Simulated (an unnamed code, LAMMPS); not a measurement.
# Glassy 48SiO2-28B2O3-12MgO-12K2O (mol %) (172 atoms): a short ab initio trajectory, part 2 of 2

How do the atoms of glassy 48SiO2-28B2O3-12MgO-12K2O (mol %) (172 atoms) move, and what local order do they keep?

unnamed code; Kohn-Sham DFT, LDA, PAW (set soft_2), plane waves.

The cell: 24 Si, 28 B, 6 Mg, 12 K and 102 O. The quench rate of 20 K/ps far exceeds what a furnace or splat quench reaches. The network of bonds at the start is that of the classical potential that made the cell. Sampling is at Γ alone, for a cell whose shortest periodic width is 13 Å.

So far, density (g/cm³): step 5 (local order late in the run) 2.34.

## (6) Single point at the last frame

The last frame is solved again with fuller output, to read the electronic structure of a thermally displaced geometry.

Contents of input.yaml:

```yaml
crystal:
  lattice:
    - [13.16965, 0.0, 0.0]
    - [0.0, 13.16965, 0.0]
    - [0.0, 0.0, 13.16965]
  atoms:
    - { symbol: Si, position: [0.70132, 0.22993, 0.14484] }
    - { symbol: Si, position: [0.15635, 0.20625, 0.96984] }
    - { symbol: Si, position: [0.77296, 0.81249, 0.81285] }
    - { symbol: Si, position: [0.66732, 0.94564, 0.39356] }
    - { symbol: Si, position: [0.50473, 0.24501, 0.49998] }
    - { symbol: Si, position: [0.9169, 0.71024, 0.96293] }
    - { symbol: Si, position: [0.91992, 0.18869, 0.21989] }
    - { symbol: Si, position: [0.83497, 0.75835, 0.59758] }
    - { symbol: Si, position: [0.06183, 0.03845, 0.69126] }
    - { symbol: Si, position: [0.21468, 0.77663, 0.87723] }
    - { symbol: Si, position: [0.45923, 0.96149, 0.88277] }
    - { symbol: Si, position: [0.06187, 0.58974, 0.84264] }
    - { symbol: Si, position: [0.20464, 0.27141, 0.35146] }
    - { symbol: Si, position: [0.64462, 0.71597, 0.45375] }
    - { symbol: Si, position: [0.50391, 0.76582, 0.19178] }
    - { symbol: Si, position: [0.22119, 0.40156, 0.70055] }
    - { symbol: Si, position: [0.59614, 0.06224, 0.58635] }
    - { symbol: Si, position: [0.3755, 0.37474, 0.21886] }
    - { symbol: Si, position: [0.99403, 0.0467, 0.92033] }
    - { symbol: Si, position: [0.66955, 0.86348, 0.05312] }
    - { symbol: Si, position: [0.52548, 0.28745, 0.87487] }
    - { symbol: Si, position: [0.28711, 0.01561, 0.24411] }
    - { symbol: Si, position: [0.34999, 0.83572, 0.37334] }
    - { symbol: Si, position: [0.82457, 0.73676, 0.16387] }
    - { symbol: B, position: [0.969, 0.82033, 0.30986] }
    - { symbol: B, position: [0.49988, 0.42209, 0.3963] }
    - { symbol: B, position: [0.78106, 0.01747, 0.91031] }
    - { symbol: B, position: [0.65082, 0.43913, 0.17416] }
    - { symbol: B, position: [0.06517, 0.85497, 0.0127] }
    - { symbol: B, position: [0.88483, 0.9963, 0.34452] }
    - { symbol: B, position: [0.3213, 0.12531, 0.83767] }
    - { symbol: B, position: [0.12194, 0.14534, 0.18031] }
    [... 134 atom lines left out ...]
    - { symbol: O, position: [0.55128, 0.65764, 0.85922] }
    - { symbol: O, position: [0.17697, 0.99717, 0.68106] }
    - { symbol: O, position: [0.51218, 0.51934, 0.42592] }
    - { symbol: O, position: [0.26175, 0.46733, 0.972] }
    - { symbol: O, position: [0.33352, 0.09609, 0.31809] }
    - { symbol: O, position: [0.09953, 0.48487, 0.88548] }
kpoints:
  mp_grid: { grid: [1, 1, 1] }
hamiltonian:
  xc: lda
scf:
  occupations: { method: gaussian, width: 0.025 }
output:
  forces: true
  stress: true
  populations: true
  dos:
    method: { smearing: { sigma: 0.15 } }
    de: 0.1
    projected: { site_lists: { B: [B], K: [K], Mg: [Mg], O: [O], Si: [Si] } }
  eigenvalues: true
  write_density: true
  write_potential: true
  volumetric_format: npy
  elf: true
```

Started as:

```
> dft run input.yaml --threads 4 --pin off --max-ram 8192MiB --backend cpu --events-out ev --progress --plain --runs-dir out
```

The job ended after 71 s (4 threads of Arm Neoverse V2, shared host; peak memory 3.6 GiB; 4.6 min of CPU time).

Read from the output:

```
free energy                                      : -104971.2647 eV
free energy per atom                             : -610.2981 eV/atom
SCF cycles                                       : 11
pressure                                         : -3.769 GPa
r.m.s. force component                           : 0.8888 eV/Å
longest force                                    : 3.896 eV/Å
Fermi energy                                     : 4.815 eV
gap (highest filled to lowest empty level) : 2.835 eV
spilling of the projection                       : 0.01031
```

Length of the force by element:

| element | coordination | atoms | mean length of the force (eV/Å) | spread | least | most |
| --- | --- | --- | --- | --- | --- | --- |
| B | all | 28 | 1.70 | 0.776 | 0.412 | 3.12 |
| K | all | 12 | 0.471 | 0.248 | 0.156 | 1.03 |
| Mg | all | 6 | 0.636 | 0.217 | 0.167 | 0.805 |
| O | all | 102 | 1.29 | 0.649 | 0.252 | 3.09 |
| Si | all | 24 | 1.66 | 1.02 | 0.157 | 3.90 |

Löwdin charges by element (they lack the spilled electrons, 0.058 e an atom on average):

| element | coordination | atoms | mean charge (e) | spread | least | most |
| --- | --- | --- | --- | --- | --- | --- |
| B | all | 28 | 0.552 | 0.0382 | 0.478 | 0.654 |
| K | all | 12 | 0.878 | 0.0133 | 0.858 | 0.907 |
| Mg | all | 6 | 1.65 | 0.0209 | 1.62 | 1.68 |
| O | all | 102 | -0.652 | 0.127 | -0.995 | -0.337 |
| Si | all | 24 | 1.69 | 0.0384 | 1.58 | 1.74 |

Density of states as counts of states in windows of 1 eV (from the Fermi level), total and the larger projections:

| from (eV) | to (eV) | total | O p | Si p | B p |
| --- | --- | --- | --- | --- | --- |
| -14 | -13 | 27.2 | 0.3 | 0.1 | 0.1 |
| -13 | -12 | 5.8 | 3.3 | 0.1 | 0.2 |
| -12 | -11 | 22.4 | 15.4 | 0.5 | 1.0 |
| -11 | -10 | 29.2 | 20.1 | 1.3 | 2.2 |
| -10 | -9 | 37.5 | 26.5 | 2.9 | 4.2 |
| -9 | -8 | 55.0 | 39.5 | 5.3 | 7.4 |
| -8 | -7 | 38.6 | 28.1 | 3.3 | 5.4 |
| -7 | -6 | 52.0 | 40.2 | 2.4 | 5.2 |
| -6 | -5 | 84.1 | 71.7 | 3.3 | 2.9 |
| -5 | -4 | 103.0 | 93.8 | 2.2 | 1.9 |
| -4 | -3 | 102.9 | 97.1 | 1.3 | 1.0 |
| -3 | -2 | 68.9 | 65.6 | 0.7 | 0.7 |
| -2 | -1 | 13.6 | 12.9 | 0.1 | 0.2 |
| -1 | 1 | 0.0 | 0.0 | 0.0 | 0.0 |
| 1 | 2 | 2.3 | 0.1 | 0.0 | 0.0 |
| 2 | 3 | 11.7 | 1.2 | 0.3 | 1.7 |
| 3 | 4 | 29.8 | 3.4 | 2.2 | 6.9 |
| 4 | 5 | 48.9 | 5.0 | 6.0 | 9.4 |

Between -26 and -14 eV lie 248 more states.

The stored curve holds about 888 of the 960 electrons; the rest, give or take the few that broadening carries across the Fermi level, lie in deeper levels below its range.

The levels nearest the highest filled one (over half full), pooled over k-points and spins:

| level less the highest filled one (eV) | occupation |
| --- | --- |
| -0.518 | 2 |
| -0.442 | 2 |
| -0.334 | 2 |
| -0.238 | 2 |
| -0.0749 | 2 |
| 0 | 2 |
| 2.84 | 0 |
| 3.57 | 0 |
| 3.59 | 0 |
| 3.79 | 0 |
| 4.06 | 0 |
| 4.24 | 0 |

Electrostatic potential energy in the ac plane at fractional y = 0.006, with atoms of Si and B and K and O within 0.2 Å of it. With pseudopotentials it is smooth inside the atoms' cores, unlike the true potential.

Values in eV, 13 rows by 16 columns, each cell a mean:
```
-23   3  10  10  10  10   6  -7   3   4   4  -7 -18  -2   3 -12
-13   6   9  10   9 -18 -13 -26 -15  -7   8   2 -22  -3   6 -10
-31   4   9   9   9  -1   3   3   4   5   7   9   8   9  10  -6
-19 -21 -12  -6   7   9  10  10  10   9   8  10  10   9   9   5
-19 -16 -14  -9   8   8   8  -2   1  -1   3   9   9   8   8   0
  1   6   7   9   8  -1 -19 -27 -15 -12  -9   5   9   8   3   0
  5  -9  -6   7   7  -4  -7   5   8   3 -31  -9   9   7 -21  -8
  2 -32 -26   4   8   8   8   9   9   5  -8  -2   6   3 -19  -2
  7   1   2   5   2   5   9  10   7 -23 -10   3  -2 -14 -33   2
  5   6   0  -8 -36 -19   7  10   7 -16  -1   9  10   7   3   6
-23  -8  -7  -5 -15 -20  -9   6   5   4   6   9  10  10   8   2
 -4   1   8  10   9   0 -19 -22   3   7   7   9  10  10   9   5
-11   3  10  10  10  10   3 -18   2   1   1  -9   7  10  10   7
```
Columns run along a (13.2 Å; values clipped at the 3rd and 97th percentile), rows up along c (13.2 Å). Atoms in or near the plane, at fractional coordinates: Si at (0.29, 0.24), B at (0.78, 0.91), B at (0.88, 0.34), K at (0.11, 0.43), O at (0.66, 0.50), O at (0.48, 0.59), O at (0.60, 0.31), O at (0.01, 0.80), O at (0.92, 0.46), O at (0.18, 0.68).

Valence density in the ac plane at fractional y = 0.006, with atoms of Si and B and K and O within 0.2 Å of it. It is the smooth field of the valence electrons, not physical close to the nuclei.

Ten steps, logarithmic in the rise over the least value, from '0' (0.0 e/Å³) to '9' (6.6 e/Å³), each cell a mean:
```
7775200000000123566432224676533444335
4542100000123333444444322344445555433
4331000001257865335677521234444443333
7642000001368975435687532223443221246
9963100001245653223444321111222101258
8763233321112211000111222110000000246
4443567753110000000001233210000000123
4434689974211000122112344310000000124
7643467752111112466533333210000001246
7642223221122335799853333210000011356
4321100001245555788753466642000123344
2123321002356654444323589973101246653
2357775211345432211012478863111379985
2478886310122211000001245542222368874
1357875211111100000123443334554455542
1123432112222210000257875334666544432
2111122223333310001369985323444444443
2111345543223321000247764211111223333
2332478764235543111234432100000011112
6874467653357886323454321000000000012
5763223221246886544564310000000000001
2221100000123555544443211111000000001
4553100000001134665422123454210000013
7875210000000024787532235787421121124
```
Columns run along a (13.2 Å), rows up along c (13.2 Å). Atoms in or near the plane, at fractional coordinates: Si at (0.29, 0.24), B at (0.78, 0.91), B at (0.88, 0.34), K at (0.11, 0.43), O at (0.66, 0.50), O at (0.48, 0.59), O at (0.60, 0.31), O at (0.01, 0.80), O at (0.92, 0.46), O at (0.18, 0.68).

Mean Löwdin charges: B +0.55, K +0.88, Mg +1.65, O -0.65, Si +1.69 e (they miss 1.0 % of the electrons, so they add up to more than the cell's charge).

A closer look about O96, picked at random: 10 atoms, nearest first, numbered in the order of the input, with positions taken from that point.

| atom | x | y | z | distance (Å) | Löwdin charge (e) | Fx | Fy | Fz (eV/Å) |
| --- | --- | --- | --- | --- | --- | --- | --- | --- |
| O96 | 0.00 | 0.00 | 0.00 | 0.00 | -0.51 | 0.08 | 1.26 | 0.03 |
| B31 | -0.55 | -0.53 | 1.20 | 1.42 | 0.61 | -0.82 | -0.04 | -0.78 |
| B43 | 0.45 | 1.37 | -0.45 | 1.51 | 0.53 | -0.07 | -0.07 | -0.86 |
| Mg56 | -0.74 | 0.21 | -2.07 | 2.21 | 1.68 | 0.26 | 0.02 | 0.66 |
| O74 | -0.17 | -1.80 | 1.44 | 2.31 | -0.54 | 0.99 | -0.69 | 0.74 |
| O112 | -0.78 | 1.99 | -1.03 | 2.37 | -0.72 | 0.20 | -0.71 | -0.72 |
| O144 | 1.16 | 1.15 | -1.78 | 2.42 | -0.70 | -0.79 | -0.18 | 0.77 |
| O119 | -1.65 | 0.08 | 1.84 | 2.47 | -0.56 | 1.54 | -0.43 | -0.41 |
| O120 | 1.16 | 2.15 | 0.50 | 2.49 | -0.65 | -1.01 | 0.66 | -0.14 |
| Si21 | 2.14 | 1.61 | 1.69 | 3.17 | 1.65 | 0.83 | -0.78 | -0.31 |

## (7) Summary of results

```json
{
 "mean temperature, second half": "471.4 K",
 "temperature swing, second half": "22.42 K",
 "slope of the conserved energy against time, by least squares": "-0.3214 meV/atom/ps",
 "free energy per atom": "-610.2981 eV/atom",
 "pressure": "-3.769 GPa",
 "r.m.s. force component": "0.8888 eV/Å",
 "gap (highest filled to lowest empty level)": "2.835 eV",
 "wall time of the 3 DFT runs": "30 min"
}
```

What this shows: Over the second half of 70 fs the temperature averages 471 K, rising from about 454 to 495 K (means over the first and last quarter of that half). The conserved energy stays within 0.045 meV/atom, peak to peak. The mean temperature of 471 K lies well off the 300 K of the input, so the thermostat hasn't yet brought the run to equilibrium. The run spans 0.07 ps, too short for its means to be equilibrium values. Between filled and empty levels lie 2.84 eV (at Γ alone); a local or semilocal functional tends to put such gaps too low. In a disordered cell it changes from sample to sample, and tail or defect levels can set it.

What to keep in mind: The pressure of -3.8 GPa is that of one thermal frame at a volume set beforehand, without the kinetic term.

[Logs are printed without paths, hosts, clocks, repeated set-up lines and the standing remarks that a program may print on its own settings, such as how far it seeks lower states.]

[Hosts, paths, dates, database ids (printed as entryN), source tags and the programs' standing remarks are cut or masked in the printed files.]
